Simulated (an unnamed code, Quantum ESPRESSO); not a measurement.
# Gate doping of honeycomb GaN, 2 layers, AB stacking, part 3 of 8

Aim: where the induced charge goes and how the bands change when honeycomb GaN, 2 layers, AB stacking is doped by a gate.

Quantum ESPRESSO 7.5; plane-wave DFT, PBE, GBRV ultrasoft pseudopotentials; geometry by the unnamed code with PAW datasets.

So far. Step 3 (Self-consistent run: neutral sheet, no gate): The run needed 25 iterations to bring the estimated error under 1e-07 Ry.

## Step 6: Band structure: neutral sheet, no gate

The density is frozen and the levels are solved along a path.

Contents of g0.bands.in:

```
&control
  prefix = 'g0.bands'
  outdir = './out'
  pseudo_dir = './pseudo'
  calculation = 'bands'
  tefield = .true.
  dipfield = .true.
/
&system
  ibrav = 0
  nat = 4
  ntyp = 2
  ecutwfc = 40
  ecutrho = 200
  occupations = 'smearing'
  smearing = 'fd'
  degauss = 0.004
  edir = 3
  emaxpos = 0.217249
  eopreg = 0.01
  eamp = 0.0
  nbnd = 30
/
&electrons
  conv_thr = 1e-07
  mixing_beta = 0.4
  electron_maxstep = 120
  mixing_mode = 'local-TF'
/
ATOMIC_SPECIES
  N   14.0070  n_pbe_v1.2.uspp.F.UPF
  Ga  69.7230  ga_pbe_v1.4.uspp.F.UPF
CELL_PARAMETERS angstrom
  3.21155190208782 0.00000000000000 0.00000000000000
  -1.60577595104391 2.78128553278028 -0.00000000000000
  0.00000000000000 -0.00000000000000 25.30000000000000
ATOMIC_POSITIONS crystal
  N   0.666666666667 0.333333333333 0.439235650233
  Ga  0.333333333333 0.666666666667 0.439753423041
  N   -0.000000000000 -0.000000000000 0.561232434302
  Ga  0.666666666667 0.333333333333 0.559778492424
K_POINTS crystal_b
4
  0.0000000000 0.0000000000 0.0000000000 14
  0.5000000000 0.0000000000 0.0000000000 14
  0.3333333333 0.3333333333 0.0000000000 14
  0.0000000000 0.0000000000 0.0000000000 1
```

Run with:

```sh
> cp -r out/g0.save out/g0.bands.save
> cp out/g0.xml out/g0.bands.xml
> OMP_NUM_THREADS=1 mpirun -n 4 pw.x -nk 4 -in g0.bands.in > g0.bands.out
```

The program printed:

```text
[banner, memory and clock lines left out]
Program PWSCF v.7.5 starts

          URL

     Presently no symmetry can be used with electric field

     Atomic positions and unit cell read from directory:
     ./out/g0.bands.save/

     G-vector sticks info

     bravais-lattice index     =            0
     lattice parameter (alat)  =       6.0690  a.u.
     unit-cell volume          =    1525.0274 (a.u.)^3
     number of atoms/cell      =            4
     number of atomic types    =            2
     number of electrons       =        48.00
     number of Kohn-Sham states=           30
     kinetic-energy cutoff     =      40.0000  Ry
     charge density cutoff     =     200.0000  Ry
     Exchange-correlation=  SLA  PW   PBX  PBC
                           (   1   4   3   4   0   0   0)

     celldm(1)=   6.068954  celldm(2)=   0.000000  celldm(3)=   0.000000
     celldm(4)=   0.000000  celldm(5)=   0.000000  celldm(6)=   0.000000

     crystal axes: (cart. coord. in units of alat)
               a(1) = (   1.000000   0.000000   0.000000 )
               a(2) = (  -0.500000   0.866025  -0.000000 )
               a(3) = (   0.000000  -0.000000   7.877811 )

     reciprocal axes: (cart. coord. in units 2 pi/alat)
               b(1) = (  1.000000  0.577350  0.000000 )
               b(2) = ( -0.000000  1.154701  0.000000 )
               b(3) = ( -0.000000  0.000000  0.126939 )

     PseudoPot. # 1 for N  read from file:
     ./pseudo/n_pbe_v1.2.uspp.F.UPF
     Pseudo is Ultrasoft + core correction, Zval =  5.0
     Generated by new atomic code, or converted to UPF format
     Using radial grid of  729 points,  4 beta functions with:
                l(1) =   0
                l(2) =   0
                l(3) =   1
                l(4) =   1
     Q(r) pseudized with  8 coefficients,  rinner =    0.900   0.900   0.900

     PseudoPot. # 2 for Ga read from file:
     ./pseudo/ga_pbe_v1.4.uspp.F.UPF
     Pseudo is Ultrasoft + core correction, Zval = 19.0
     Generated by new atomic code, or converted to UPF format
     Using radial grid of  871 points,  6 beta functions with:
                l(1) =   0
                l(2) =   0
                l(3) =   1
                l(4) =   1
                l(5) =   2
                l(6) =   2
     Q(r) pseudized with  8 coefficients,  rinner =    1.250   1.250   1.250
                                                       1.250   1.250

     atomic species   valence    mass     pseudopotential
     N                 5.00    14.00700     N ( 1.00)
     Ga               19.00    69.72300     Ga( 1.00)

     No symmetry found

   Cartesian axes

     site n.     atom                  positions (alat units)
         1        N      tau(   1) = (   0.5000000   0.2886751   3.4602156  )
         2        Ga     tau(   2) = (  -0.0000000   0.5773503   3.4642945  )
         3        N      tau(   3) = (   0.0000000  -0.0000000   4.4212832  )
         4        Ga     tau(   4) = (   0.5000000   0.2886751   4.4098294  )

     number of k points=    43  Fermi-Dirac smearing, width (Ry)=  0.0040
                       cart. coord. in units 2pi/alat
        k(    1) = (   0.0000000   0.0000000   0.0000000), wk =   0.0465116
        k(    2) = (   0.0357143   0.0206197   0.0000000), wk =   0.0465116
        k(    3) = (   0.0714286   0.0412393   0.0000000), wk =   0.0465116
        k(    4) = (   0.1071429   0.0618590   0.0000000), wk =   0.0465116
        k(    5) = (   0.1428571   0.0824786   0.0000000), wk =   0.0465116
        k(    6) = (   0.1785714   0.1030983   0.0000000), wk =   0.0465116
        k(    7) = (   0.2142857   0.1237179   0.0000000), wk =   0.0465116
        k(    8) = (   0.2500000   0.1443376   0.0000000), wk =   0.0465116
        k(    9) = (   0.2857143   0.1649572   0.0000000), wk =   0.0465116
        k(   10) = (   0.3214286   0.1855769   0.0000000), wk =   0.0465116
        k(   11) = (   0.3571429   0.2061965   0.0000000), wk =   0.0465116
        k(   12) = (   0.3928571   0.2268162   0.0000000), wk =   0.0465116
        k(   13) = (   0.4285714   0.2474358   0.0000000), wk =   0.0465116
        k(   14) = (   0.4642857   0.2680555   0.0000000), wk =   0.0465116
        k(   15) = (   0.5000000   0.2886751   0.0000000), wk =   0.0465116
        k(   16) = (   0.4880952   0.3092948   0.0000000), wk =   0.0465116
        k(   17) = (   0.4761905   0.3299144   0.0000000), wk =   0.0465116
        k(   18) = (   0.4642857   0.3505341   0.0000000), wk =   0.0465116
        k(   19) = (   0.4523810   0.3711537   0.0000000), wk =   0.0465116
        k(   20) = (   0.4404762   0.3917734   0.0000000), wk =   0.0465116
        k(   21) = (   0.4285714   0.4123930   0.0000000), wk =   0.0465116
        k(   22) = (   0.4166667   0.4330127   0.0000000), wk =   0.0465116
        k(   23) = (   0.4047619   0.4536324   0.0000000), wk =   0.0465116
        k(   24) = (   0.3928571   0.4742520   0.0000000), wk =   0.0465116
        k(   25) = (   0.3809524   0.4948717   0.0000000), wk =   0.0465116
        k(   26) = (   0.3690476   0.5154913   0.0000000), wk =   0.0465116
        k(   27) = (   0.3571429   0.5361110   0.0000000), wk =   0.0465116
        k(   28) = (   0.3452381   0.5567306   0.0000000), wk =   0.0465116
        k(   29) = (   0.3333333   0.5773503   0.0000000), wk =   0.0465116
        k(   30) = (   0.3095238   0.5361110   0.0000000), wk =   0.0465116
        k(   31) = (   0.2857143   0.4948717   0.0000000), wk =   0.0465116
        k(   32) = (   0.2619048   0.4536324   0.0000000), wk =   0.0465116
        k(   33) = (   0.2380952   0.4123930   0.0000000), wk =   0.0465116
        k(   34) = (   0.2142857   0.3711537   0.0000000), wk =   0.0465116
        k(   35) = (   0.1904762   0.3299144   0.0000000), wk =   0.0465116
        k(   36) = (   0.1666667   0.2886751   0.0000000), wk =   0.0465116
        k(   37) = (   0.1428571   0.2474358   0.0000000), wk =   0.0465116
        k(   38) = (   0.1190476   0.2061965   0.0000000), wk =   0.0465116
        k(   39) = (   0.0952381   0.1649572   0.0000000), wk =   0.0465116
        k(   40) = (   0.0714286   0.1237179   0.0000000), wk =   0.0465116
        k(   41) = (   0.0476190   0.0824786   0.0000000), wk =   0.0465116
        k(   42) = (   0.0238095   0.0412393   0.0000000), wk =   0.0465116
        k(   43) = (   0.0000000   0.0000000   0.0000000), wk =   0.0465116

     Dense  grid:    72965 G-vectors     FFT dimensions: (  27,  27, 216)

     Smooth grid:    52009 G-vectors     FFT dimensions: (  25,  25, 200)

     The potential is recalculated from file :
     ./out/g0.bands.save/charge-density

     negative rho (up, down):  5.960E-04 0.000E+00

[...]
1.9075   2.9349   3.8586   4.1273   6.0699   6.8705

          k = 0.4286 0.4124 0.0000 (  6524 PWs)   bands (ev):

   -95.3853 -95.1860 -95.1850 -94.8262 -94.6383 -94.6373 -17.1883 -16.6389
   -15.8165 -15.7627 -15.6756 -15.6468 -15.2602 -15.2105 -15.1273 -15.1005
   -13.7414 -13.1913  -8.5662  -7.9975  -5.5442  -4.9785  -3.0369  -2.2662
     1.9710   3.0390   4.0057   4.3169   6.1075   6.8775

          k = 0.4167 0.4330 0.0000 (  6540 PWs)   bands (ev):

   -95.3853 -95.1860 -95.1852 -94.8262 -94.6382 -94.6374 -17.1788 -16.6294
   -15.8224 -15.7608 -15.6793 -15.6476 -15.2659 -15.2086 -15.1308 -15.1017
   -13.7031 -13.1530  -8.5128  -7.9460  -5.7775  -5.2138  -2.9939  -2.2373
     2.0318   3.1222   4.1511   4.5312   6.1581   6.8787

          k = 0.4048 0.4536 0.0000 (  6548 PWs)   bands (ev):

   -95.3853 -95.1860 -95.1853 -94.8262 -94.6382 -94.6375 -17.1693 -16.6198
   -15.8275 -15.7588 -15.6832 -15.6485 -15.2708 -15.2065 -15.1345 -15.1030
   -13.6634 -13.1132  -8.4543  -7.8898  -6.0104  -5.4497  -2.9482  -2.2079
     2.0877   3.1818   4.2887   4.7499   6.2233   6.8772

          k = 0.3929 0.4743 0.0000 (  6570 PWs)   bands (ev):

   -95.3854 -95.1860 -95.1854 -94.8262 -94.6382 -94.6377 -17.1603 -16.6108
   -15.8315 -15.7569 -15.6869 -15.6494 -15.2746 -15.2044 -15.1383 -15.1044
   -13.6238 -13.0737  -8.3930  -7.8315  -6.2331  -5.6771  -2.9013  -2.1797
     2.1369   3.2200   4.4089   4.9565   6.3004   6.8778

          k = 0.3810 0.4949 0.0000 (  6570 PWs)   bands (ev):

   -95.3854 -95.1859 -95.1855 -94.8262 -94.6382 -94.6377 -17.1522 -16.6027
   -15.8344 -15.7550 -15.6905 -15.6504 -15.2772 -15.2024 -15.1419 -15.1057
   -13.5865 -13.0365  -8.3322  -7.7745  -6.4356  -5.8860  -2.8556  -2.1541
     2.1773   3.2409   4.5050   5.1383   6.3790   6.8870

          k = 0.3690 0.5155 0.0000 (  6572 PWs)   bands (ev):

   -95.3854 -95.1859 -95.1855 -94.8262 -94.6381 -94.6378 -17.1454 -16.5959
   -15.8361 -15.7535 -15.6935 -15.6513 -15.2786 -15.2006 -15.1450 -15.1070
   -13.5534 -13.0038  -8.2768  -7.7236  -6.6072  -6.0660  -2.8135  -2.1327
     2.2071   3.2496   4.5754   5.2856   6.4417   6.9137

          k = 0.3571 0.5361 0.0000 (  6580 PWs)   bands (ev):

   -95.3854 -95.1859 -95.1856 -94.8263 -94.6381 -94.6379 -17.1403 -16.5908
   -15.8369 -15.7523 -15.6959 -15.6521 -15.2791 -15.1993 -15.1475 -15.1080
   -13.5270 -12.9777  -8.2330  -7.6844  -6.7372  -6.2054  -2.7784  -2.1168
     2.2258   3.2515   4.6221   5.3927   6.4751   6.9623

          k = 0.3452 0.5567 0.0000 (  6582 PWs)   bands (ev):

   -95.3854 -95.1858 -95.1857 -94.8263 -94.6381 -94.6379 -17.1371 -16.5876
   -15.8370 -15.7516 -15.6973 -15.6525 -15.2791 -15.1985 -15.1490 -15.1086
   -13.5095 -12.9605  -8.2063  -7.6612  -6.8173  -6.2930  -2.7541  -2.1071
     2.2343   3.2509   4.6483   5.4569   6.4841   7.0179

          k = 0.3333 0.5774 0.0000 (  6582 PWs)   bands (ev):

   -95.3854 -95.1858 -95.1857 -94.8263 -94.6380 -94.6380 -17.1360 -16.5865
   -15.8370 -15.7513 -15.6978 -15.6527 -15.2790 -15.1982 -15.1495 -15.1088
   -13.5032 -12.9544  -8.1984  -7.6543  -6.8438  -6.3223  -2.7450  -2.1039
     2.2361   3.2505   4.6566   5.4780   6.4843   7.0460

          k = 0.3095 0.5361 0.0000 (  6576 PWs)   bands (ev):

   -95.3854 -95.1858 -95.1856 -94.8263 -94.6381 -94.6379 -17.1406 -16.5910
   -15.8380 -15.7519 -15.6961 -15.6522 -15.2803 -15.1989 -15.1476 -15.1081
   -13.5318 -12.9819  -8.2095  -7.6655  -6.7480  -6.2202  -2.7895  -2.1157
     2.2406   3.2508   4.6247   5.4006   6.4848   6.9332

          k = 0.2857 0.4949 0.0000 (  6574 PWs)   bands (ev):

   -95.3854 -95.1859 -95.1856 -94.8262 -94.6381 -94.6378 -17.1547 -16.6052
   -15.8425 -15.7524 -15.6916 -15.6522 -15.2859 -15.1998 -15.1431 -15.1072
   -13.6221 -13.0678  -8.1814  -7.6437  -6.5043  -5.9693  -2.9343  -2.1515
     2.2808   3.2442   4.5202   5.2114   6.3954   6.8129

          k = 0.2619 0.4536 0.0000 (  6566 PWs)   bands (ev):

   -95.3854 -95.1859 -95.1854 -94.8262 -94.6381 -94.6377 -17.1790 -16.6293
   -15.8515 -15.7514 -15.6856 -15.6555 -15.2964 -15.1991 -15.1375 -15.1090
   -13.7698 -13.2069  -8.0547  -7.5273  -6.1717  -5.6334  -3.1721  -2.2204
     2.3782   3.2177   4.3052   5.0200   6.1618   6.7126

          k = 0.2381 0.4124 0.0000 (  6544 PWs)   bands (ev):

   -95.3854 -95.1858 -95.1853 -94.8262 -94.6380 -94.6375 -17.2143 -16.6644
   -15.8646 -15.7477 -15.6793 -15.6655 -15.3112 -15.1959 -15.1337 -15.1155
   -13.9574 -13.3828  -7.8134  -7.2964  -5.7871  -5.2474  -3.4753  -2.3325
     2.5273   3.1454   3.9847   4.9091   5.8470   6.3520

          k = 0.2143 0.3712 0.0000 (  6508 PWs)   bands (ev):

   -95.3853 -95.1856 -95.1851 -94.8262 -94.6378 -94.6373 -17.2617 -16.7115
   -15.8802 -15.7409 -15.6856 -15.6723 -15.3286 -15.1896 -15.1436 -15.1183
   -14.1611 -13.5736  -7.4654  -6.9580  -5.3738  -4.8330  -3.8120  -2.4878
     2.6992   2.9705   3.6661   4.8666   5.4333   5.7963

          k = 0.1905 0.3299 0.0000 (  6504 PWs)   bands (ev):

   -95.3854 -95.1855 -95.1850 -94.8262 -94.6377 -94.6372 -17.3220 -16.7715
   -15.8969 -15.7312 -15.7150 -15.6665 -15.3469 -15.1810 -15.1709 -15.1142
   -14.3584 -13.7589  -7.0268  -6.5307  -4.9508  -4.4080  -4.1528  -2.6762
     2.6482   2.8389   3.4488   4.8410   4.9810   5.2859

          k = 0.1667 0.2887 0.0000 (  6496 PWs)   bands (ev):

   -95.3854 -95.1853 -95.1849 -94.8263 -94.6375 -94.6371 -17.3951 -16.8439
   -15.9130 -15.7532 -15.7189 -15.6613 -15.3646 -15.2096 -15.1684 -15.1093
   -14.5332 -13.9239  -6.5173  -6.0406  -4.5634  -4.4417  -3.9880  -2.8821
     2.2450   2.8174   3.3723   4.5345   4.6811   4.9519

          k = 0.1429 0.2474 0.0000 (  6502 PWs)   bands (ev):

   -95.3854 -95.1852 -95.1848 -94.8263 -94.6374 -94.6370 -17.4785 -16.9265
   -15.9271 -15.7962 -15.7049 -15.6567 -15.3801 -15.2528 -15.1549 -15.1049
   -14.6779 -14.0615  -5.9612  -5.5427  -4.7230  -4.1264  -3.5906  -3.0886
     1.8132   2.6207   3.3586   4.1696   4.2959   4.7665

          k = 0.1190 0.2062 0.0000 (  6476 PWs)   bands (ev):

   -95.3854 -95.1850 -95.1847 -94.8262 -94.6372 -94.6369 -17.5672 -17.0141
   -15.9383 -15.8394 -15.6902 -15.6528 -15.3926 -15.2964 -15.1405 -15.1011
   -14.7915 -14.1704  -5.4714  -5.2122  -4.6248  -3.7699  -3.2783  -3.2305
     1.3764   2.3448   3.2473   3.8539   3.9646   4.5382

          k = 0.0952 0.1650 0.0000 (  6476 PWs)   bands (ev):

   -95.3854 -95.1849 -95.1846 -94.8262 -94.6371 -94.6369 -17.6543 -17.0999
   -15.9460 -15.8786 -15.6759 -15.6498 -15.4015 -15.3359 -15.1263 -15.0981
   -14.8772 -14.2533  -5.5095  -4.6971  -4.1320  -3.4626  -3.4242  -2.9221
     0.9400   2.0316   3.0360   3.5490   3.7301   4.2892

          k = 0.0714 0.1237 0.0000 (  6488 PWs)   bands (ev):

   -95.3854 -95.1848 -95.1846 -94.8263 -94.6370 -94.6368 -17.7319 -17.1762
   -15.9507 -15.9109 -15.6632 -15.6474 -15.4071 -15.3684 -15.1134 -15.0958
   -14.9396 -14.3137  -5.6657  -4.1470  -3.6950  -3.3797  -3.2136  -2.6749
     0.5066   1.6954   2.8103   3.2956   3.5405   4.0708

          k = 0.0476 0.0825 0.0000 (  6481 PWs)   bands (ev):

   -95.3855 -95.1847 -95.1845 -94.8263 -94.6369 -94.6368 -17.7930 -17.2363
   -15.9530 -15.9347 -15.6532 -15.6458 -15.4100 -15.3923 -15.1028 -15.0942
   -14.9822 -14.3548  -5.7939  -3.8875  -3.4189  -3.0484  -2.9182  -2.4956
     0.0911   1.3614   2.6269   3.1115   3.3950   3.9082

          k = 0.0238 0.0412 0.0000 (  6447 PWs)   bands (ev):

   -95.3854 -95.1845 -95.1845 -94.8263 -94.6367 -94.6367 -17.8320 -17.2745
   -15.9539 -15.9492 -15.6468 -15.6449 -15.4113 -15.4068 -15.0956 -15.0932
   -15.0074 -14.3786  -5.8745  -3.8925  -3.0521  -2.9345  -2.5179  -2.3875
    -0.2530   1.0923   2.5112   3.0006   3.3039   3.8090

          k = 0.0000 0.0000 0.0000 (  6433 PWs)   bands (ev):

   -95.3855 -95.1844 -95.1844 -94.8263 -94.6366 -94.6366 -17.8454 -17.2876
   -15.9540 -15.9540 -15.6446 -15.6446 -15.4116 -15.4116 -15.0929 -15.0929
   -15.0159 -14.3864  -5.9019  -3.9047  -2.8978  -2.8978  -2.3516  -2.3516
    -0.4004   0.9843   2.4719   2.9636   3.2729   3.7757

     XML data file, pseudopotentials, collected wavefunctions

[key lines of the parts left out:]
Dipole field         -0.0005 Ry au,
```

This step gave:

```
valence top, on the run's zero       : -2.104 eV
conduction bottom, on the run's zero : -0.4004 eV
gap by band count                    : 1.704 eV
```

Band numbers count within the set of bands kept for display. The electronic bands at the labelled points (eV, zero at the highest filled level of the SCF mesh; v1 is the highest filled band, c1 the lowest empty one):

```tsv
point	v4	v3	v2	v1	c1	c2	c3	c4
Γ	-0.79	-0.79	-0.24	-0.24	1.71	3.09	4.58	5.07
halfway	-2.63	-1.77	-1.20	-0.98	3.78	4.58	5.42	6.16
M	-2.59	-2.02	-1.07	-0.26	3.80	4.63	5.48	5.88
halfway	-3.67	-3.11	-0.89	-0.13	4.14	5.23	6.26	6.64
K	-4.74	-4.22	-0.64	0.00	4.34	5.36	6.76	7.58
halfway	-2.46	-2.33	-1.88	-0.78	4.35	4.92	5.48	6.64
Γ	-0.79	-0.79	-0.24	-0.24	1.71	3.09	4.58	5.07
```

Along this path the valence top lies at K and the conduction bottom at Γ.

(Continued in part 4 of 8.)

[Logs are printed without paths, hosts, clocks, repeated set-up lines and the standing remarks that a program may print on its own settings, such as how far it seeks lower states.]

[Hosts, paths, dates, database ids (printed as entryN), source tags and the programs' standing remarks are cut or masked in the printed files.]

[Maps of the electrostatic potential energy from the unnamed code leave out the sawtooth potential of an applied field or a dipole correction, so their vacuum need not be flat; planar profiles and work functions include it.]
